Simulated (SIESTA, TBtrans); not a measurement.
# Green-function transport: 21 atomic layers of CdS(001), S-terminated, between Ag(100) leads (relaxed at zero bias, lead layers held)

A study of how the conductance of 21 atomic layers of CdS(001), S-terminated, between Ag(100) leads (relaxed at zero bias, lead layers held) changes with the level of theory. The current runs along the third cell vector; the first and last atoms are layers of the leads.

Program: SIESTA 5.4.2 and TBtrans 5.4.2. Level of theory: PBE, numerical atomic orbitals (DZP), PseudoDojo norm-conserving files converted to PSML; other levels are named step by step, in the first sound run; inputs show where later runs differ. Results are calculated unless marked as measured.

Most raw output is cut from this account.

## (1) Starting point

The cell holds 47 atoms: 26 Ag, 11 S and 10 Cd. Its edges and angles: a = 4.150 Å, b = 4.150 Å, c = 57.986 Å, α = 90.0°, β = 90.0°, γ = 90.0°. Regions: left electrode layer, 8 atoms (8 Ag); scattering region, 31 atoms (10 Ag, 11 S and 10 Cd); right electrode layer, 8 atoms (8 Ag). The structure's axis is c.

## (2) Relaxing the channel

Contact distances set the coupling to the leads, so they are relaxed before any transport step; the lead layers are held so that they stay copies of the electrode cell.

File RELAX.fdf:

```
SystemLabel RELAX
NumberOfAtoms 47
NumberOfSpecies 3
%block ChemicalSpeciesLabel
  1 47 Ag
  2 16 S
  3 48 Cd
%endblock ChemicalSpeciesLabel
LatticeConstant 1.0 Ang
%block LatticeVectors
  4.150000 0.000000 0.000000
  0.000000 4.150000 0.000000
  0.000000 0.000000 57.986009
%endblock LatticeVectors
AtomicCoordinatesFormat Ang
%block AtomicCoordinatesAndAtomicSpecies
  0.000000 0.000000 1.037500 1
  2.075000 2.075000 1.037500 1
  2.075000 0.000000 3.112500 1
  0.000000 2.075000 3.112500 1
  0.000000 0.000000 5.187500 1
  2.075000 2.075000 5.187500 1
  2.075000 0.000000 7.262500 1
  0.000000 2.075000 7.262500 1
  0.000000 0.000000 9.337500 1
  2.075000 2.075000 9.337500 1
  2.075000 0.000000 11.412500 1
  0.000000 2.075000 11.412500 1
  0.000000 0.000000 12.945724 2
  2.075000 0.000000 14.446702 3
  2.075000 2.075000 15.947680 2
  0.000000 2.075000 17.448658 3
  0.000000 0.000000 18.949636 2
  2.075000 0.000000 20.450614 3
  2.075000 2.075000 21.951592 2
  0.000000 2.075000 23.452570 3
  0.000000 0.000000 24.953548 2
  2.075000 0.000000 26.454527 3
  2.075000 2.075000 27.955505 2
  0.000000 2.075000 29.456483 3
  0.000000 0.000000 30.957461 2
  2.075000 0.000000 32.458439 3
  2.075000 2.075000 33.959417 2
  0.000000 2.075000 35.460395 3
  0.000000 0.000000 36.961373 2
  2.075000 0.000000 38.462351 3
  2.075000 2.075000 39.963329 2
  0.000000 2.075000 41.464307 3
  0.000000 0.000000 42.965285 2
  2.075000 0.000000 44.498509 1
  0.000000 2.075000 44.498509 1
  0.000000 0.000000 46.573509 1
  2.075000 2.075000 46.573509 1
  2.075000 0.000000 48.648509 1
  0.000000 2.075000 48.648509 1
  0.000000 0.000000 50.723509 1
  2.075000 2.075000 50.723509 1
  2.075000 0.000000 52.798509 1
  0.000000 2.075000 52.798509 1
  0.000000 0.000000 54.873509 1
  2.075000 2.075000 54.873509 1
  2.075000 0.000000 56.948509 1
  0.000000 2.075000 56.948509 1
%endblock AtomicCoordinatesAndAtomicSpecies
XC.Functional GGA
XC.Authors PBE
PAO.BasisSize DZP
PAO.EnergyShift 0.01 Ry
PAO.SplitNorm 0.15
Mesh.Cutoff 200 Ry
ElectronicTemperature 1200 K
Spin non-polarized
MaxSCFIterations 100
SCF.MustConverge false
SCF.DM.Tolerance 0.001
SCF.H.Tolerance 0.01 eV
SCF.Mixer.Method Pulay
SCF.Mixer.Weight 0.1
SCF.Mixer.History 8
WriteMullikenPop 1
%block kgrid.MonkhorstPack
  3 0 0 0.0
  0 3 0 0.0
  0 0 1 0.0
%endblock kgrid.MonkhorstPack
MD.TypeOfRun Broyden
MD.Steps 14
MD.MaxForceTol 0.1 eV/Ang
MD.MaxDispl 0.15 Ang
Geometry.Must.Converge false
WriteForces true
WriteMDXmol true
%block Geometry.Constraints
  atom [1 -- 8]
  atom [40 -- 47]
%endblock Geometry.Constraints
```

Run with:

```bash
OMP_NUM_THREADS=1 mpirun -n 4 siesta RELAX.fdf > relax.out
```

The job ended after 9.6 min (4 MPI ranks of Arm Neoverse V1, shared host; peak memory 1.1 GiB).

Relaxation path:

| step | energy less that of the first step (eV) |
| --- | --- |
| 1 | 0.0000 |
| 2 | -0.0661 |
| 3 | -0.2291 |
| 4 | -0.2478 |
| 5 | -0.2883 |
| 6 | -0.2936 |

The atoms that moved most (Å):

| atom | dx | dy | dz | length |
| --- | --- | --- | --- | --- |
| Ag11 | 0.000 | 0.000 | -0.158 | 0.158 |
| Ag35 | 0.000 | 0.000 | 0.158 | 0.158 |
| Cd14 | 0.000 | 0.000 | 0.121 | 0.121 |
| Cd32 | 0.000 | 0.000 | -0.121 | 0.121 |
| S33 | 0.000 | 0.000 | -0.116 | 0.116 |
| S13 | 0.000 | 0.000 | 0.116 | 0.116 |
| S15 | 0.000 | 0.000 | 0.070 | 0.070 |
| S31 | 0.000 | 0.000 | -0.069 | 0.069 |

This step gave:

```yaml
free_energy: -160651.1317 eV
fermi_energy: -2.669 eV
orbitals: 827
largest_force_component_on_a_free_atom: 0.07984 eV/Å
geometry_steps: 7
```

The path lists 6 of the run's 7 geometries; the energy of the last one is missing from the table. From the first geometry to the last the energy changes by -0.309 eV.

## (3) One principal layer of the lead

This step: PBE, numerical atomic orbitals (DZP), PseudoDojo norm-conserving files converted to PSML; periodic bulk run (SIESTA 5.4.2).

System of this step: principal layer of the lead. The cell holds 8 atoms: 8 Ag. Cell: a = 4.150 Å, b = 4.150 Å, c = 8.300 Å, α = 90.0°, β = 90.0°, γ = 90.0°. The structure's axis is c.

The half-infinite leads enter through self-energies, which come from the Hamiltonian of one bulk principal layer. This run also gives the lead's Fermi level, to which the junction is matched.

File ELEC.fdf:

```
SystemLabel ELEC
NumberOfAtoms 8
NumberOfSpecies 3
%block ChemicalSpeciesLabel
  1 47 Ag
  2 16 S
  3 48 Cd
%endblock ChemicalSpeciesLabel
LatticeConstant 1.0 Ang
%block LatticeVectors
  4.150000 0.000000 0.000000
  0.000000 4.150000 0.000000
  0.000000 0.000000 8.300000
%endblock LatticeVectors
AtomicCoordinatesFormat Ang
%block AtomicCoordinatesAndAtomicSpecies
  0.000000 0.000000 1.037500 1
  2.075000 2.075000 1.037500 1
  2.075000 0.000000 3.112500 1
  0.000000 2.075000 3.112500 1
  0.000000 0.000000 5.187500 1
  2.075000 2.075000 5.187500 1
  2.075000 0.000000 7.262500 1
  0.000000 2.075000 7.262500 1
%endblock AtomicCoordinatesAndAtomicSpecies
XC.Functional GGA
XC.Authors PBE
PAO.BasisSize DZP
PAO.EnergyShift 0.01 Ry
PAO.SplitNorm 0.15
Mesh.Cutoff 300 Ry
ElectronicTemperature 300 K
Spin non-polarized
MaxSCFIterations 200
SCF.MustConverge true
SCF.DM.Tolerance 0.0001
SCF.H.Tolerance 0.001 eV
SCF.Mixer.Method Pulay
SCF.Mixer.Weight 0.05
SCF.Mixer.History 10
WriteMullikenPop 1
%block kgrid.MonkhorstPack
  6 0 0 0.0
  0 6 0 0.0
  0 0 12 0.0
%endblock kgrid.MonkhorstPack
Diag.ParallelOverK true
TS.HS.Save true
TS.DE.Save true
```

Run with:

```bash
OMP_NUM_THREADS=1 mpirun -n 4 siesta ELEC.fdf > periodic.lead.out
```

The job ended after 26 s (4 MPI ranks; peak memory 0.82 GiB).

This step gave:

- free energy: -33737.1020 eV
- Fermi energy: -2.106 eV
- orbitals: 152
- largest coupling past the next principal layer: 0 eV

SIESTA lists orbital radii in bohr. The longest on the lead's atoms, 6.90 bohr, is 3.65 Å, so two such orbitals overlap up to 7.30 Å; the nearest atoms of layers two apart are 10.58 Å apart. The projectors of the pseudopotentials let the Hamiltonian reach a little farther than the overlap.

The open system couples each principal layer to its neighbours alone. The stored Hamiltonian has no element past the next layer.

## (4) Self-consistent junction, 0 V, case PBE, DZP, periodic

This step: PBE, numerical atomic orbitals (DZP), PseudoDojo norm-conserving files converted to PSML; periodic run of the junction (SIESTA 5.4.2).

System of this step: 21 atomic layers of CdS(001), S-terminated, between Ag(100) leads as built, then relaxed. The cell holds 47 atoms: 26 Ag, 11 S and 10 Cd. Cell: a = 4.150 Å, b = 4.150 Å, c = 57.986 Å, α = 90.0°, β = 90.0°, γ = 90.0°. Regions: left electrode layer, 8 atoms (8 Ag); scattering region, 31 atoms (10 Ag, 11 S and 10 Cd); right electrode layer, 8 atoms (8 Ag). The structure's axis is c.

The junction runs as a periodic cell, and its Hamiltonian is saved for the transmission.

File DEV.fdf:

```
SystemLabel DEV
NumberOfAtoms 47
NumberOfSpecies 3
%block ChemicalSpeciesLabel
  1 47 Ag
  2 16 S
  3 48 Cd
%endblock ChemicalSpeciesLabel
LatticeConstant 1.0 Ang
%block LatticeVectors
  4.150000 0.000000 0.000000
  0.000000 4.150000 0.000000
  0.000000 0.000000 57.986009
%endblock LatticeVectors
AtomicCoordinatesFormat Ang
%block AtomicCoordinatesAndAtomicSpecies
  0.000000 0.000000 1.037500 1
  2.075000 2.075000 1.037500 1
  2.075000 0.000000 3.112500 1
  0.000000 2.075000 3.112500 1
  0.000000 0.000000 5.187500 1
  2.075000 2.075000 5.187500 1
  2.075000 0.000000 7.262500 1
  0.000000 2.075000 7.262500 1
  -0.000000 0.000000 9.274971 1
  2.075000 2.075000 9.288353 1
  2.075000 0.000000 11.254287 1
  0.000000 2.075000 11.462591 1
  0.000000 -0.000000 13.061288 2
  2.075000 0.000000 14.568137 3
  2.075000 2.075000 16.017563 2
  0.000000 2.075000 17.489778 3
  0.000000 0.000000 18.959555 2
  2.075000 0.000000 20.454889 3
  2.075000 2.075000 21.950541 2
  0.000000 2.075000 23.452556 3
  0.000000 0.000000 24.952582 2
  2.075000 -0.000000 26.453866 3
  2.075000 2.075000 27.954999 2
  -0.000000 2.075000 29.456000 3
  -0.000000 0.000000 30.958473 2
  2.075000 -0.000000 32.458017 3
  2.075000 2.075000 33.960884 2
  0.000000 2.075000 35.456943 3
  -0.000000 0.000000 36.952208 2
  2.075000 0.000000 38.422450 3
  2.075000 2.075000 39.894498 2
  -0.000000 2.075000 41.343245 3
  0.000000 0.000000 42.849132 2
  2.075000 0.000000 44.450984 1
  -0.000000 2.075000 44.656273 1
  -0.000000 0.000000 46.640468 1
  2.075000 2.075000 46.628059 1
  2.075000 -0.000000 48.675791 1
  -0.000000 2.075000 48.674015 1
  0.000000 0.000000 50.723509 1
  2.075000 2.075000 50.723509 1
  2.075000 0.000000 52.798509 1
  0.000000 2.075000 52.798509 1
  0.000000 0.000000 54.873509 1
  2.075000 2.075000 54.873509 1
  2.075000 0.000000 56.948509 1
  0.000000 2.075000 56.948509 1
%endblock AtomicCoordinatesAndAtomicSpecies
XC.Functional GGA
XC.Authors PBE
PAO.BasisSize DZP
PAO.EnergyShift 0.01 Ry
PAO.SplitNorm 0.15
Mesh.Cutoff 300 Ry
ElectronicTemperature 300 K
Spin non-polarized
MaxSCFIterations 200
SCF.MustConverge true
SCF.DM.Tolerance 0.0001
SCF.H.Tolerance 0.001 eV
SCF.Mixer.Method Pulay
SCF.Mixer.Weight 0.05
SCF.Mixer.History 10
WriteMullikenPop 1
%block kgrid.MonkhorstPack
  6 0 0 0.0
  0 6 0 0.0
  0 0 2 0.0
%endblock kgrid.MonkhorstPack
%block TS.Elecs
  Left
  Right
%endblock TS.Elecs
%block TS.Elec.Left
  HS ELEC.TSHS
  DM-init bulk
  chemical-potential Left
  semi-inf-direction -A3
  electrode-position 1
  bulk true
  Eta 0.0001 eV
  Out-of-core true
  tbt.Out-of-core false
%endblock TS.Elec.Left
%block TS.Elec.Right
  HS ELEC.TSHS
  DM-init bulk
  chemical-potential Right
  semi-inf-direction +A3
  electrode-position end -1
  bulk true
  Eta 0.0001 eV
  Out-of-core true
  tbt.Out-of-core false
%endblock TS.Elec.Right
%block TS.ChemPots
  Left
  Right
%endblock TS.ChemPots
%block TS.ChemPot.Left
  mu V/2
  contour.eq
    begin
      C-Left
      T-Left
    end
%endblock TS.ChemPot.Left
%block TS.Contour.C-Left
  part circle
  from -130.0 eV + V/2 to -10 kT + V/2
  points 40
  method g-legendre
%endblock TS.Contour.C-Left
%block TS.Contour.T-Left
  part tail
  from prev to inf
  points 10
  method g-fermi
%endblock TS.Contour.T-Left
%block TS.ChemPot.Right
  mu -V/2
  contour.eq
    begin
      C-Right
      T-Right
    end
%endblock TS.ChemPot.Right
%block TS.Contour.C-Right
  part circle
  from -130.0 eV - V/2 to -10 kT - V/2
  points 40
  method g-legendre
%endblock TS.Contour.C-Right
%block TS.Contour.T-Right
  part tail
  from prev to inf
  points 10
  method g-fermi
%endblock TS.Contour.T-Right
TS.Elecs.Neglect.Principal true
TS.Contours.Eq.Pole 2.5 eV
%block TS.Contours.nEq
  neq
%endblock TS.Contours.nEq
%block TS.Contour.nEq.neq
  part line
  from -|V|/2 - 5 kT to |V|/2 + 5 kT
  delta 0.02 eV
  method mid-rule
%endblock TS.Contour.nEq.neq
Diag.ParallelOverK true
SaveElectrostaticPotential true
DM.UseSaveDM true
SolutionMethod diagon
TS.HS.Save true
```

Run with:

```bash
OMP_NUM_THREADS=1 mpirun -n 4 siesta DEV.fdf > periodic.scf0.out
```

Elapsed: 12 min, on 4 MPI ranks; peak memory 1.6 GiB.

This step gave:

- free energy: -160652.8190 eV
- Fermi energy: -2.637 eV
- orbitals: 827
- lead step: -0.02441 eV

This run is periodic; the leads' self-energies come in only at the next step. Counted from each run's Fermi level, the end layer's on-site energies lie 0.024 eV from those of the bulk electrode, a small step on average.

## (5) T(E) at 0 V, case PBE, DZP, periodic

This step: PBE, numerical atomic orbitals (DZP), PseudoDojo norm-conserving files converted to PSML; Hamiltonian of the periodic cell between leads' self-energies (TBtrans 5.4.2).

T(E) comes from the Green function of the saved Hamiltonian with both leads attached, energy by energy.

File TBT.fdf:

```
TS.Voltage 0 eV
TBT.HS DEV.TSHS
%block TBT.k
  8 0 0 0.0
  0 8 0 0.0
  0 0 1 0.0
%endblock TBT.k
%block TBT.Contour.line
  from -1.02 eV to 1.02 eV
  delta 0.04 eV
  method mid-rule
%endblock TBT.Contour.line
TBT.T.Bulk true
TBT.DOS.Gf true
TBT.T.Eig 3
TBT.Elecs.Eta 0.0001 eV
%include DEV.fdf
```

Run with:

```bash
OMP_NUM_THREADS=1 mpirun -n 4 tbtrans TBT.fdf > periodic.tbt0.out
```

The job ended after 2.9 min (4 MPI ranks; peak memory 0.24 GiB).

This step gave:

```
transmission at the Fermi level : 8.82e-4
open channels of the lead       : 1.828
conductance                     : 0.001171 G₀
conductance per area            : 5.27e11 S/m²
thermopower                     : -116.3 μV/K
```

One spin. The transmission by energy, zero at the Fermi level:

energy (eV), log10 transmission and a bar from the least value:
```
   -1.000       -3.7 #####
   -0.960       -3.8 ####
   -0.880       -4.0 ###
   -0.840       -4.0 ##
   -0.800       -4.1 ##
   -0.720       -4.2 #
   -0.680       -4.2 
   -0.640       -4.2 
   -0.560       -4.3 
   -0.520       -4.3 
   -0.440       -4.2 
   -0.400       -4.2 #
   -0.360       -4.1 #
   -0.280       -4.0 ###
   -0.240       -3.9 ###
   -0.200       -3.8 ####
   -0.120       -3.6 #######
   -0.080       -3.4 ########
   -0.040       -3.3 ##########
    0.000       -3.1 ############
    0.040       -2.8 ##############
    0.080       -2.5 #################
    0.120       -2.2 ####################
    0.200       -1.8 ########################
    0.240       -1.9 ######################
    0.280       -2.1 #####################
    0.360       -2.2 ####################
    0.400       -2.2 ####################
    0.440       -2.2 ####################
    0.520       -2.1 #####################
    0.560       -2.0 ######################
    0.640       -1.8 ########################
    0.680       -1.5 ##########################
    0.720       -1.2 ##############################
    0.800       -1.6 ##########################
    0.840       -1.6 ##########################
    0.880       -1.5 ###########################
    0.960       -1.2 #############################
    1.000       -1.1 ##############################
```

At the mean Fermi level; k in fractions of b1, b2. Transmission by k:

| k1 | k2 | weight | t |
| --- | --- | --- | --- |
| -0.375 | 0 | 0.03125 | 4.87e-8 |
| -0.25 | 0 | 0.03125 | 6.82e-8 |
| -0.125 | 0 | 0.03125 | 4.09e-7 |
| 0 | 0 | 0.01562 | 0.05644 |
| 0.5 | 0 | 0.01562 | 4.67e-8 |
| -0.375 | 0.125 | 0.03125 | 3.10e-10 |
| -0.25 | 0.125 | 0.03125 | 5.27e-10 |
| -0.125 | 0.125 | 0.03125 | 1.20e-10 |
| 0 | 0.125 | 0.03125 | 4.10e-7 |
| 0.125 | 0.125 | 0.03125 | 1.20e-10 |
| 0.25 | 0.125 | 0.03125 | 5.27e-10 |
| 0.375 | 0.125 | 0.03125 | 3.10e-10 |
| 0.5 | 0.125 | 0.03125 | 2.24e-10 |
| -0.375 | 0.25 | 0.03125 | 5.26e-14 |
| -0.25 | 0.25 | 0.03125 | 5.84e-13 |
| -0.125 | 0.25 | 0.03125 | 5.20e-10 |
| 0 | 0.25 | 0.03125 | 6.52e-8 |
| 0.125 | 0.25 | 0.03125 | 5.20e-10 |
| 0.25 | 0.25 | 0.03125 | 5.84e-13 |
| 0.375 | 0.25 | 0.03125 | 5.26e-14 |
| 0.5 | 0.25 | 0.03125 | 1.89e-14 |
| -0.375 | 0.375 | 0.03125 | 1.06e-11 |
| -0.25 | 0.375 | 0.03125 | 5.30e-14 |
| -0.125 | 0.375 | 0.03125 | 3.15e-10 |
| 0 | 0.375 | 0.03125 | 4.91e-8 |
| 0.125 | 0.375 | 0.03125 | 3.15e-10 |
| 0.25 | 0.375 | 0.03125 | 5.30e-14 |
| 0.375 | 0.375 | 0.03125 | 1.06e-11 |
| 0.5 | 0.375 | 0.03125 | 3.89e-13 |
| -0.375 | 0.5 | 0.03125 | 3.76e-13 |
| -0.25 | 0.5 | 0.03125 | 1.87e-14 |
| -0.125 | 0.5 | 0.03125 | 2.21e-10 |
| 0 | 0.5 | 0.01562 | 4.58e-8 |
| 0.5 | 0.5 | 0.01562 | 1.60e-15 |

Mulliken DOS an atom, one spin over height of the atomic layer and energy from the Fermi level.

Values in states/eV, 12 rows by 16 columns, each cell a mean:
```
0.112 0.068 0.033 0.020 0.017 0.011 0.008 0.007 0.008 0.012 0.015 0.016 0.024 0.052 0.096 0.111
0.125 0.069 0.029 0.016 0.019 0.021 0.023 0.024 0.027 0.024 0.019 0.015 0.021 0.048 0.103 0.149
0.109 0.066 0.025 0.010 0.008 0.006 0.006 0.006 0.006 0.007 0.007 0.008 0.016 0.046 0.093 0.118
0.116 0.066 0.021 0.006 0.003 0.002 0.001 0.001 0.001 0.001 0.002 0.004 0.013 0.044 0.098 0.130
0.118 0.067 0.020 0.006 0.004 0.003 0.003 0.003 0.004 0.004 0.003 0.004 0.012 0.044 0.097 0.123
0.119 0.068 0.019 0.005 0.003 0.002 0.002 0.002 0.003 0.003 0.002 0.004 0.012 0.045 0.097 0.118
0.122 0.070 0.019 0.004 0.001 0.001 0.000 0.000 0.000 0.001 0.001 0.003 0.011 0.046 0.100 0.130
0.123 0.073 0.019 0.004 0.001 0.000 0.000 0.000 0.000 0.000 0.001 0.003 0.012 0.048 0.104 0.154
0.121 0.075 0.019 0.004 0.001 0.000 0.000 0.000 0.000 0.000 0.001 0.003 0.013 0.050 0.100 0.136
0.104 0.078 0.020 0.004 0.001 0.000 0.000 0.000 0.000 0.000 0.001 0.003 0.014 0.054 0.095 0.118
0.097 0.085 0.022 0.005 0.002 0.001 0.000 0.000 0.000 0.000 0.001 0.004 0.016 0.059 0.092 0.095
0.102 0.111 0.026 0.007 0.003 0.001 0.000 0.000 0.000 0.001 0.001 0.005 0.020 0.078 0.105 0.099
```
Columns: height of the atomic layer (Å) from 9.28 to 48.7 (not evenly spaced); rows upwards: energy from the Fermi level (eV) from -1 to 1.

One spin. Table of open channels of the lead by energy, zero at the Fermi level:

| energy (eV) | open channels of the lead |
| --- | --- |
| -1.000 | 1.52 |
| -0.920 | 1.58 |
| -0.880 | 1.58 |
| -0.800 | 1.58 |
| -0.720 | 1.58 |
| -0.640 | 1.58 |
| -0.600 | 1.70 |
| -0.520 | 1.76 |
| -0.440 | 1.76 |
| -0.360 | 1.89 |
| -0.320 | 1.89 |
| -0.240 | 1.83 |
| -0.160 | 1.83 |
| -0.120 | 1.83 |
| -0.040 | 1.83 |
| 0.000 | 1.83 |
| 0.040 | 1.83 |
| 0.120 | 1.83 |
| 0.160 | 1.83 |
| 0.240 | 1.95 |
| 0.320 | 1.95 |
| 0.360 | 1.95 |
| 0.440 | 1.95 |
| 0.520 | 1.95 |
| 0.600 | 1.83 |
| 0.640 | 1.83 |
| 0.720 | 1.83 |
| 0.800 | 2.01 |
| 0.880 | 2.01 |
| 0.920 | 1.77 |
| 1.000 | 1.77 |

One spin; device region. The density of states, device by energy, zero at the Fermi level; read off at these points:

energy (eV), density of states, device (states/eV) and a bar from the least value:
```
   -1.000       1.57 ############
   -0.960       1.42 ########
   -0.880       1.32 ####
   -0.840       1.28 ###
   -0.800       1.26 ##
   -0.720       1.22 #
   -0.680       1.20 
   -0.640       1.19 
   -0.560       1.52 ###########
   -0.520       1.48 #########
   -0.440       1.41 #######
   -0.400       1.38 ######
   -0.360       1.55 ############
   -0.320       1.62 ##############
   -0.280       1.51 ##########
   -0.240       1.49 ##########
   -0.200       1.47 #########
   -0.120       1.43 ########
   -0.080       1.41 #######
   -0.040       1.40 #######
    0.000       1.39 ######
    0.040       1.38 ######
    0.080       1.37 ######
    0.120       1.38 ######
    0.200       1.39 ######
    0.240       1.41 #######
    0.280       1.41 #######
    0.360       1.41 #######
    0.400       1.41 #######
    0.440       1.41 #######
    0.520       1.38 ######
    0.560       1.34 #####
    0.640       1.43 ########
    0.680       1.69 ################
    0.720       2.12 ##############################
    0.800       1.83 #####################
    0.840       1.80 ####################
    0.880       1.72 #################
    0.960       1.47 #########
    1.000       1.49 ##########
```

The eigenchannel transmission, channel 1 by energy, zero at the Fermi level:

| energy (eV) | eigenchannel transmission, channel 1 |
| --- | --- |
| -1.000 | 2.0e-4 |
| -0.920 | 1.3e-4 |
| -0.880 | 1.1e-4 |
| -0.800 | 7.8e-5 |
| -0.720 | 6.3e-5 |
| -0.640 | 5.6e-5 |
| -0.600 | 5.5e-5 |
| -0.520 | 5.5e-5 |
| -0.440 | 6.1e-5 |
| -0.360 | 7.4e-5 |
| -0.320 | 8.5e-5 |
| -0.240 | 1.2e-4 |
| -0.160 | 1.9e-4 |
| -0.120 | 2.6e-4 |
| -0.040 | 5.5e-4 |
| 0.000 | 8.8e-4 |
| 0.040 | 0.00153 |
| 0.120 | 0.00618 |
| 0.160 | 0.0124 |
| 0.240 | 0.0119 |
| 0.320 | 0.00677 |
| 0.360 | 0.00602 |
| 0.440 | 0.00629 |
| 0.520 | 0.00877 |
| 0.600 | 0.0139 |
| 0.640 | 0.0171 |
| 0.720 | 0.0678 |
| 0.800 | 0.0273 |
| 0.880 | 0.0331 |
| 0.920 | 0.0456 |
| 1.000 | 0.0717 |

The conductance is 0.00117 G0. That is a thermal mean; T at the Fermi level itself gives 8.8e-4 G0. At the Fermi level one eigenchannel carries it, with T = 8.8e-4 (means over the transverse mesh). The thermopower is negative, since T(E) rises through the Fermi level. A single transverse k-point gives 100 % of T at the Fermi level, so the value hangs on the mesh. By hand: With G0 = 2e²/h = 77.48 µS, G = 0.00117 × 77.48 µS = 0.0907 µS, a resistance of 11.0 MΩ a cell. Mott's formula S = −(π²k²T/3e) d ln T/dE has the factor 7.33 µV/K × eV at 300 K; T(−0.05 eV) = 5.07e-4 and T(+0.05 eV) = 0.001880 give a slope of 13.1 per eV and S ≈ -96.0 µV/K, against -116 from the full integral. Per area that is a resistance of 1.90 Ω µm². The largest transmission lies at normal incidence, 0.056.

(Part 1 of 2 ends here.)

[Logs are printed without paths, hosts, clocks, repeated set-up lines and the standing remarks that a program may print on its own settings, such as how far it seeks lower states.]

[Hosts, paths, dates, database ids (printed as entryN), source tags and the programs' standing remarks are cut or masked in the printed files.]
